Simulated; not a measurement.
# Rh(111) / 4.5 Å / 2 layers Pt(111) / 5.5 Å / Rh(111): current against voltage

How does Rh(111) / 4.5 Å / 2 layers Pt(111) / 5.5 Å / Rh(111) conduct as the bias rises, and where does the voltage fall?

Program: an electronic-structure code. Level of theory: plane-wave DFT, PBE, PAW files; density and current solved under bias between two reservoirs (Landauer), atoms on ideal sites; PAW set soft_1. Results are calculated unless marked as measured.

**1. The structure**

The cell holds 26 atoms: 24 Rh and 2 Pt. Cell: a = 2.689 Å, b = 2.689 Å, c = 74.714 Å, α = 90.0°, β = 90.0°, γ = 120.0°. It derives from Rh and Pt. Regions: left lead, 12 atoms (12 Rh); right lead, 12 atoms (12 Rh); film, 2 atoms (2 Pt). Vacuum lies along c.

**2. With a voltage probe of 100 meV**

The density is solved on a 8×8 mesh with one point along the slab's normal, since vacuum closes the cell; the transmission takes a finer 16×16 mesh, because tunnelling weighs small parts of the zone. The current is taken at 300 K, and the energy step of 0.036 eV resolves that Fermi function; the density is filled with the wider smearing of 0.1 eV, which the coarser mesh needs. The outer part of each lead acts as a reservoir. The middle film gets a voltage probe: a level width of 0.1 eV and a Fermi level of its own, at which no net current enters it.

input.yaml

```yaml
crystal:
  lattice:
    - [2.6891977995, 0.0, 0.0]
    - [-1.3445988998, 2.3289136102, 0.0]
    - [0.0, 0.0, 74.7136566781]
  atoms:
    - { symbol: Rh, position: [0.0, 0.0, 0.0936910374] }
    - { symbol: Rh, position: [0.3333333333, 0.6666666667, 0.1230795174] }
    - { symbol: Rh, position: [0.6666666667, 0.3333333333, 0.1524679975] }
    - { symbol: Rh, position: [0.0, 0.0, 0.1818564775] }
    - { symbol: Rh, position: [0.3333333333, 0.6666666667, 0.2112449576] }
    - { symbol: Rh, position: [0.6666666667, 0.3333333333, 0.2406334376] }
    - { symbol: Rh, position: [0.0, 0.0, 0.2700219177] }
    - { symbol: Rh, position: [0.3333333333, 0.6666666667, 0.2994103977] }
    - { symbol: Rh, position: [0.6666666667, 0.3333333333, 0.3287988778] }
    - { symbol: Rh, position: [0.0, 0.0, 0.3581873578] }
    - { symbol: Rh, position: [0.3333333333, 0.6666666667, 0.3875758379] }
    - { symbol: Rh, position: [0.6666666667, 0.3333333333, 0.4169643179] }
    - { symbol: Pt, position: [0.0, 0.0, 0.4771942705] }
    - { symbol: Pt, position: [0.3333333333, 0.6666666667, 0.5094212956] }
    - { symbol: Rh, position: [0.3333333333, 0.6666666667, 0.5830356821] }
    - { symbol: Rh, position: [0.6666666667, 0.3333333333, 0.6124241621] }
    - { symbol: Rh, position: [0.0, 0.0, 0.6418126422] }
    - { symbol: Rh, position: [0.3333333333, 0.6666666667, 0.6712011222] }
    - { symbol: Rh, position: [0.6666666667, 0.3333333333, 0.7005896023] }
    - { symbol: Rh, position: [0.0, 0.0, 0.7299780823] }
    - { symbol: Rh, position: [0.3333333333, 0.6666666667, 0.7593665624] }
    - { symbol: Rh, position: [0.6666666667, 0.3333333333, 0.7887550424] }
    - { symbol: Rh, position: [0.0, 0.0, 0.8181435225] }
    - { symbol: Rh, position: [0.3333333333, 0.6666666667, 0.8475320025] }
    - { symbol: Rh, position: [0.6666666667, 0.3333333333, 0.8769204826] }
    - { symbol: Rh, position: [0.0, 0.0, 0.9063089626] }
kpoints:
  mp_grid: { grid: [8, 8, 1] }
hamiltonian:
  xc: pbe
  pseudopotentials: { kind: paw, paw: { folder: soft_1 } }
scf:
  occupations: { method: fermi_dirac, width: 0.1 }
  max_iter: 80
output:
  current_voltage:
    leads: [[5, 6], [19, 20]]
    bias: [0.5]
    kmesh: [16, 16]
    de: 0.036
    electrode_ends: [11, 14]
    voltage_probe: { sites: [12, 13], broadening: 0.1 }
  write_potential: true
  write_density: true
  volumetric_format: npy
```

On the command line:

```console
> dft run input.yaml --threads 4 --pin off --max-ram 15360MiB --backend cpu --events-out ev --progress --plain --runs-dir out
```

Numbers of over 12 decimals in the logs are rounded to 6 here.

Output:

```text
Engine: dft, aarch64-unknown-linux-gnu
Pseudopotentials: kind: paw
Pseudopotential: Rh, paw, valence charge 17, recommended cutoff 420 eV (normal), soft_1/Rh.paw
Pseudopotential: Pt, paw, valence charge 18, recommended cutoff 420 eV (normal), soft_1/Pt.paw
Functional definition: PBE
  parameter kappa = 0.804
  parameter beta = 0.066725
  exchange = pbe_x(kappa = kappa, mu = beta*pi^2/3)
  correlation = pbe_c(beta = beta)
Crystal: 26 atoms, lattice volume = 467.925 Å³
Basis set: ecut = 420 eV, 9267 PW (Γ)
Bands: 267, of which v1, the nominal top of the filled ones, is band 222 counted from 1 (221 counted from 0)
Symmetry: 6 space group operations
Space group: P3m1 (ITA 156), of the structure as read, at distance tolerance 7.8e-5 Å
k-points: 10 of 64 (time reversal used)
Non-local potential: Rh, projectors of the file, l = 0: 3, l = 1: 2, l = 2: 2, l = 3: 1
Non-local potential: Pt, projectors of the file, l = 0: 3, l = 1: 2, l = 2: 2, l = 3: 1
PAW form: soft (Blöchl's): semilocal exchange-correlation on the pseudo side does not see the compensation charge
PAW one-centre angular grid: Rh, 590 points (default); XC on 64 Gauss nodes
PAW one-centre angular grid: Pt, 590 points (default); XC on 64 Gauss nodes
Initial wavefunctions: pseudopotential atomic-orbital guess
Functional: x = pbe(κ = 0.804, μ = 0.219515), c = pbe(β = 0.066725)
SCF iter   1: F=—  HF=-178728.861627 eV  |F-HF|=—  |Δ(HF+E_count)|=         —  Δρ=9.92e-2  dr2=9.80e2  ethr=3.10e-3  ⟨swp⟩=6.1  Hψ=9151  notcnv=0  defer=58
preconditioner: auto → LDOS  [metal: Δε(μ)=0.001 eV  Ē_g=6.251 eV  σ=0.100 eV  W_gap=0.00  n_scr=94 (ndim 8)  ℏωp=26.4 eV  f_vac=0.201  D(μ)=40.83/eV (n_scr^D=508)  β→1.0]
SCF iter   2: F=—  HF=-178731.528307 eV  |F-HF|=—  |Δ(HF+E_count)|=    2.67e0  Δρ=1.08e-1  dr2=7.18e1  ethr=3.10e-3  ⟨swp⟩=3.0  Hψ=6893  notcnv=0  defer=111
SCF iter   3: F=—  HF=-178716.064279 eV  |F-HF|=—  |Δ(HF+E_count)|=    1.55e1  Δρ=1.16e-2  dr2=1.42e0  ethr=3.10e-3  ⟨swp⟩=2.2  Hψ=5671  notcnv=0  defer=139
SCF iter   4: F=—  HF=-178715.955735 eV  |F-HF|=—  |Δ(HF+E_count)|=   1.09e-1  Δρ=3.37e-3  dr2=1.96e-1  ethr=3.20e-4  ⟨swp⟩=2.6  Hψ=4210  notcnv=0  defer=132
SCF iter   5: F=—  HF=-178715.926639 eV  |F-HF|=—  |Δ(HF+E_count)|=   2.91e-2  Δρ=1.04e-3  dr2=5.22e-3  ethr=4.42e-5  ⟨swp⟩=2.7  Hψ=4801  notcnv=0  defer=132
SCF iter   6: F=—  HF=-178715.928245 eV  |F-HF|=—  |Δ(HF+E_count)|=   1.61e-3  Δρ=4.34e-4  dr2=3.13e-3  ethr=1.18e-6  ⟨swp⟩=2.8  Hψ=5508  notcnv=0  defer=126
SCF iter   7: F=—  HF=-178715.928664 eV  |F-HF|=—  |Δ(HF+E_count)|=   4.19e-4  Δρ=1.43e-4  dr2=3.35e-4  ethr=7.04e-7  ⟨swp⟩=2.0  Hψ=2848  notcnv=0  defer=126
SCF iter   8: F=—  HF=-178715.928716 eV  |F-HF|=—  |Δ(HF+E_count)|=   5.21e-5  Δρ=4.10e-5  dr2=3.94e-5  ethr=7.55e-8  ⟨swp⟩=2.0  Hψ=3849  notcnv=0  defer=126
SCF iter   9: F=—  HF=-178715.928445 eV  |F-HF|=—  |Δ(HF+E_count)|=   2.72e-4  Δρ=1.85e-5  dr2=5.92e-6  ethr=8.87e-9  ⟨swp⟩=2.0  Hψ=3805  notcnv=0  defer=126
SCF iter  10: F=—  HF=-178715.928446 eV  |F-HF|=—  |Δ(HF+E_count)|=   9.61e-7  Δρ=7.68e-6  dr2=1.18e-6  ethr=1.33e-9  ⟨swp⟩=2.2  Hψ=3884  notcnv=0  defer=126
SCF iter  11: F=—  HF=-178715.928446 eV  |F-HF|=—  |Δ(HF+E_count)|=   1.62e-8  Δρ=2.85e-6  dr2=2.55e-7  ethr=2.65e-10  ⟨swp⟩=2.3  Hψ=3798  notcnv=0  defer=126
SCF iter  12: F=-178715.928446 eV  HF=-178715.928446 eV  |F-HF|=8.31e-8  |Δ(HF+E_count)|=   1.51e-9  Δρ=1.29e-6  dr2=8.68e-8  ethr=2.25e-11  ⟨swp⟩=11.1  Hψ=7435  notcnv=0
SCF 1 converged in 12 iterations: F = -178715.928446 eV  dr2 = 8.68e-8
  greatest PAW one-centre occupation: 1.000 electrons in one spin orbital (limit 2), on the Pt atom at site 13 (counted from 0), in its partial waves of l = 0
bias +0 V, iteration  1: dr2 5.01e-2 eV, mean Fermi level 16.1155 eV
bias +0 V, iteration  2: dr2 2.64e-3 eV, mean Fermi level 16.1175 eV
bias +0 V, iteration  3: dr2 6.97e-4 eV, mean Fermi level 16.1150 eV
bias +0 V, iteration  4: dr2 2.71e-5 eV, mean Fermi level 16.1164 eV
bias +0 V, iteration  5: dr2 6.00e-6 eV, mean Fermi level 16.1171 eV
bias +0 V, iteration  6: dr2 3.92e-7 eV, mean Fermi level 16.1172 eV
bias +0 V, iteration  7: dr2 5.24e-8 eV, mean Fermi level 16.1173 eV
transmission: 159 of 1590 steps passed
transmission: 318 of 1590 steps passed
[...]
transmission: 1590 of 1590 steps passed
bias +0.5 V, iteration  1: dr2 3.08e3 eV, mean Fermi level 16.0897 eV
bias +0.5 V, iteration  2: dr2 6.99e2 eV, mean Fermi level 16.1058 eV
bias +0.5 V, iteration  3: dr2 1.85e0 eV, mean Fermi level 16.0934 eV
bias +0.5 V, iteration  4: dr2 1.78e-1 eV, mean Fermi level 16.0981 eV
bias +0.5 V, iteration  5: dr2 1.77e-2 eV, mean Fermi level 16.0992 eV
bias +0.5 V, iteration  6: dr2 7.66e-5 eV, mean Fermi level 16.0995 eV
bias +0.5 V, iteration  7: dr2 2.23e-5 eV, mean Fermi level 16.0995 eV
bias +0.5 V, iteration  8: dr2 1.17e-5 eV, mean Fermi level 16.0995 eV
bias +0.5 V, iteration  9: dr2 8.37e-7 eV, mean Fermi level 16.0995 eV
bias +0.5 V, iteration 10: dr2 2.90e-7 eV, mean Fermi level 16.0995 eV
bias +0.5 V, iteration 11: dr2 6.29e-8 eV, mean Fermi level 16.0995 eV
transmission: 159 of 1590 steps passed
transmission: 318 of 1590 steps passed
[...]
transmission: 1590 of 1590 steps passed
bias +0.5 V, iteration  1: dr2 7.41e-3 eV, mean Fermi level 16.0992 eV
bias +0.5 V, iteration  2: dr2 3.32e-4 eV, mean Fermi level 16.0993 eV
bias +0.5 V, iteration  3: dr2 8.28e-5 eV, mean Fermi level 16.0992 eV
bias +0.5 V, iteration  4: dr2 9.05e-7 eV, mean Fermi level 16.0992 eV
bias +0.5 V, iteration  5: dr2 2.72e-8 eV, mean Fermi level 16.0992 eV
transmission: 159 of 1590 steps passed
transmission: 318 of 1590 steps passed
[...]
transmission: 1590 of 1590 steps passed
bias +0.5 V, iteration  1: dr2 1.81e-3 eV, mean Fermi level 16.0994 eV
bias +0.5 V, iteration  2: dr2 3.68e-5 eV, mean Fermi level 16.0993 eV
bias +0.5 V, iteration  3: dr2 1.16e-5 eV, mean Fermi level 16.0994 eV
bias +0.5 V, iteration  4: dr2 6.31e-8 eV, mean Fermi level 16.0994 eV
transmission: 159 of 1590 steps passed
transmission: 318 of 1590 steps passed
[...]
transmission: 1590 of 1590 steps passed
WARN: The output density's exchange-correlation potential varies sharply where the density is thin. Do not read a vacuum level from v_tot or v_xc, or from such a field of the output density. On a cell that repeats whose density bears no net charge and no dipole along the vacuum's axis use v_es (v_loc + v_h of the components); under efield.dipole_correction with no amplitude use v_es + v_field, which holds any externa [...]
SCF converged after 12 iterations
Free energy (F): -178715.928446 eV
Harris-Foulkes:  -178715.928446 eV  (|F-HF|=8.31e-8)
Internal energy: -178714.529554 eV  (E = F + TS)
E sigma→0 (E₀):  -178715.229000 eV
Entropy (-TS):   -1.398891 eV (-53.804 meV/atom)
Fermi energy:    16.114533 eV
--- Per-component energies (eV) ---
  E_band       = -5074.709286
  E_kinetic    = 14085.941965
  E_local      = -674881.425009  (includes V_loc(G=0)·N_el)
  E_nonlocal   = 7569.961587
  E_hartree    = 331168.971068
  E_xc         = -5303.244703
  E_vxc        = -6613.934301  (∫ρ·V_xc dr)
  E_paw        = -105449.615085  (= ΣΔE_a)
  E_vpaw       = -7573.248937  (= ΣTr[D̂ρ^β])
  E_aug_tail   = 0.004106  (compensation charges beyond the density's cutoff)
  E_ewald      = 254094.876516
  E_smearing   = -1.398891  (= −TS)
  E_closure    = 0.000000  (closes the sum)
  Σ components = -178715.928446   (vs F -178715.928446, Δ=0.00e0)
--- Band table (eV; the first three rows and the last of 10) ---
  k-point 0: bands = [... 218 lower, 15.1680, 15.1680, 15.1686, 15.1686, 15.3148, 15.3148, 15.3395, 15.3395, ... 41 higher]
  k-point 1: bands = [... 218 lower, 14.9529, 15.0139, 15.0328, 15.1181, 15.1295, 15.1474, 15.1493, 15.1496, ... 41 higher]
  k-point 2: bands = [... 218 lower, 15.1435, 15.1437, 15.1914, 15.1956, 15.2790, 15.2794, 15.4060, 15.4063, ... 41 higher]
  k-point 9: bands = [... 218 lower, 16.2672, 16.2673, 16.3169, 16.3170, 16.4403, 16.4404, 16.4547, 16.4550, ... 41 higher]
--- Current–voltage curve ---
  leads      : [5, 6] from 7.00 to 31.15 and [19, 20] from 43.56 to 67.71 Å, reservoirs outside 22.37 and 52.34
  electrodes : end at 31.15 and 43.56 Å
  density    : 279 bands, filled at a thermal energy of 1.000e-1 eV; current at 300 K
  bias (V)   current (A)   every other point   every other energy   edges, levels   drop (V)   electrons moved   misfit (meV)   iterations
        +0      0.0000e0            0.0000e0             0.0000e0        0.0000e0     +0.000            0.00e0           27.2   7
      +0.5     7.6770e-7           7.7386e-7            7.6761e-7      1.8726e-10     +0.496           5.91e-3           27.1   20
  At 0 V the conductance is 1.6385e-6 S, 2.6163e13 S/m².
```

Run time: 7.3 min. Hardware: 4 threads of Arm Neoverse V2, shared host; peak memory 3.2 GiB; 27 min of CPU time.

In the SCF lines HF is the Harris–Foulkes energy and dr2 the Hartree energy of the density residual, in eV; the loop may stop once dr2 is under the threshold and the program's other checks hold. Hψ counts applications of the Hamiltonian.

Numbers from this step:

```yaml
free_energy: -178715.9284 eV
energy_at_zero_smearing: -178715.2290 eV
fermi_energy: 16.11 eV
conductance_at_0_v: 2.62e13 S/m²
conductance_at_0_v_per_cell: 0.02115 G₀
current_at_0p5_v: 7.68e-7 A
voltage_drop_at_0p5_v: 0.4959 V
cell_area: 6.263 Å²
i_v_at_the_lowest_positive_bias_per_cell: 0.01982 G₀
```

Cell area 6.263 Å². Table of current through one cell, I by bias:

| bias (V) | current through one cell, I (μA) |
| --- | --- |
| 0.000 | 0 |
| 0.500 | 0.768 |

Curves for up to five of the biases; the window between the two Fermi levels is ±V/2. Transmission per spin, zone mean against energy, zero at the mean Fermi level; read off at these points:

| energy (eV) | 0 V | 0.5 V |
| --- | --- | --- |
| -0.540 | - | 0.00730 |
| -0.504 | - | 0.00707 |
| -0.432 | - | 0.00627 |
| -0.396 | - | 0.00592 |
| -0.324 | - | 0.00548 |
| -0.288 | 0.00702 | 0.00561 |
| -0.216 | 0.00612 | 0.00637 |
| -0.180 | 0.00584 | 0.00675 |
| -0.144 | 0.00582 | 0.00686 |
| -0.072 | 0.00659 | 0.00589 |
| -0.036 | 0.00713 | 0.00521 |
| 0.000 | 0.00756 | 0.00491 |
| 0.036 | 0.00779 | 0.00502 |
| 0.072 | 0.00794 | 0.00547 |
| 0.144 | 0.00909 | 0.00699 |
| 0.180 | 0.00994 | 0.00760 |
| 0.216 | 0.0105 | 0.00792 |
| 0.252 | 0.0106 | 0.00786 |
| 0.288 | 0.0101 | 0.00820 |
| 0.324 | - | 0.00873 |
| 0.396 | - | 0.0100 |
| 0.432 | - | 0.00992 |
| 0.504 | - | 0.00772 |
| 0.540 | - | 0.00709 |

The open channels of the leads at 0 V, zone mean by energy, zero at the Fermi level:

| energy (eV) | channels left | channels right |
| --- | --- | --- |
| -0.288 | 1.52 | 1.52 |
| -0.252 | 1.52 | 1.52 |
| -0.216 | 1.62 | 1.62 |
| -0.180 | 1.71 | 1.71 |
| -0.144 | 1.76 | 1.76 |
| -0.108 | 1.80 | 1.80 |
| -0.072 | 1.88 | 1.88 |
| -0.036 | 1.88 | 1.88 |
| 0.000 | 1.88 | 1.88 |
| 0.036 | 1.85 | 1.85 |
| 0.072 | 1.85 | 1.85 |
| 0.108 | 1.95 | 1.95 |
| 0.144 | 1.80 | 1.80 |
| 0.180 | 1.80 | 1.80 |
| 0.216 | 1.90 | 1.90 |
| 0.252 | 1.99 | 1.99 |
| 0.288 | 1.97 | 1.97 |

Hartree potential energy less that at 0 V, planar mean, 0.5 V against z:

z (Å), Hartree potential energy less that at 0 V, planar mean, 0.5 V (eV) and a bar from the least value:
```
      0.0     -0.022 ###############
      2.5      0.096 ######################
      5.0      0.209 #############################
      7.5      0.232 ##############################
     10.0      0.232 ##############################
     12.5      0.232 ##############################
     15.0      0.231 ##############################
     17.5      0.231 ##############################
     20.0      0.231 ##############################
     22.5      0.231 ##############################
     25.0      0.231 ##############################
     27.5      0.230 ##############################
     30.0      0.230 ##############################
     32.5      0.226 ##############################
     35.0      0.183 ###########################
     37.5      0.180 ###########################
     40.0      0.091 ######################
     42.5     -0.261 
     45.0     -0.265 
     47.5     -0.266 
     50.0     -0.267 
     52.5     -0.267 
     55.0     -0.266 
     57.5     -0.267 
     60.0     -0.267 
     62.5     -0.267 
     65.0     -0.268 
     67.5     -0.268 
     70.0     -0.238 ##
     72.5     -0.126 #########
```

The biased cycles converged, and the potential of a lead differs from one period to the next by at most 27 meV, within some hundredths of an eV as wanted.

By hand: at 0.5 V the transmission averages 0.00628 per spin between −V/2 and V/2, so I ≈ G0 T V = 7.748×10⁻⁵ S × 0.00628 × 0.5 V = 2.4e-7 A, against 7.7e-7 A from the program's sum. The listed transmission is the coherent part alone; the rest of the current passes by way of the voltage probe.

(Continued in part 2 of 2.)

[Logs are printed without paths, hosts, clocks, repeated set-up lines and the standing remarks that a program may print on its own settings, such as how far it seeks lower states.]

[Hosts, paths, dates, database ids (printed as entryN), source tags and the programs' standing remarks are cut or masked in the printed files.]
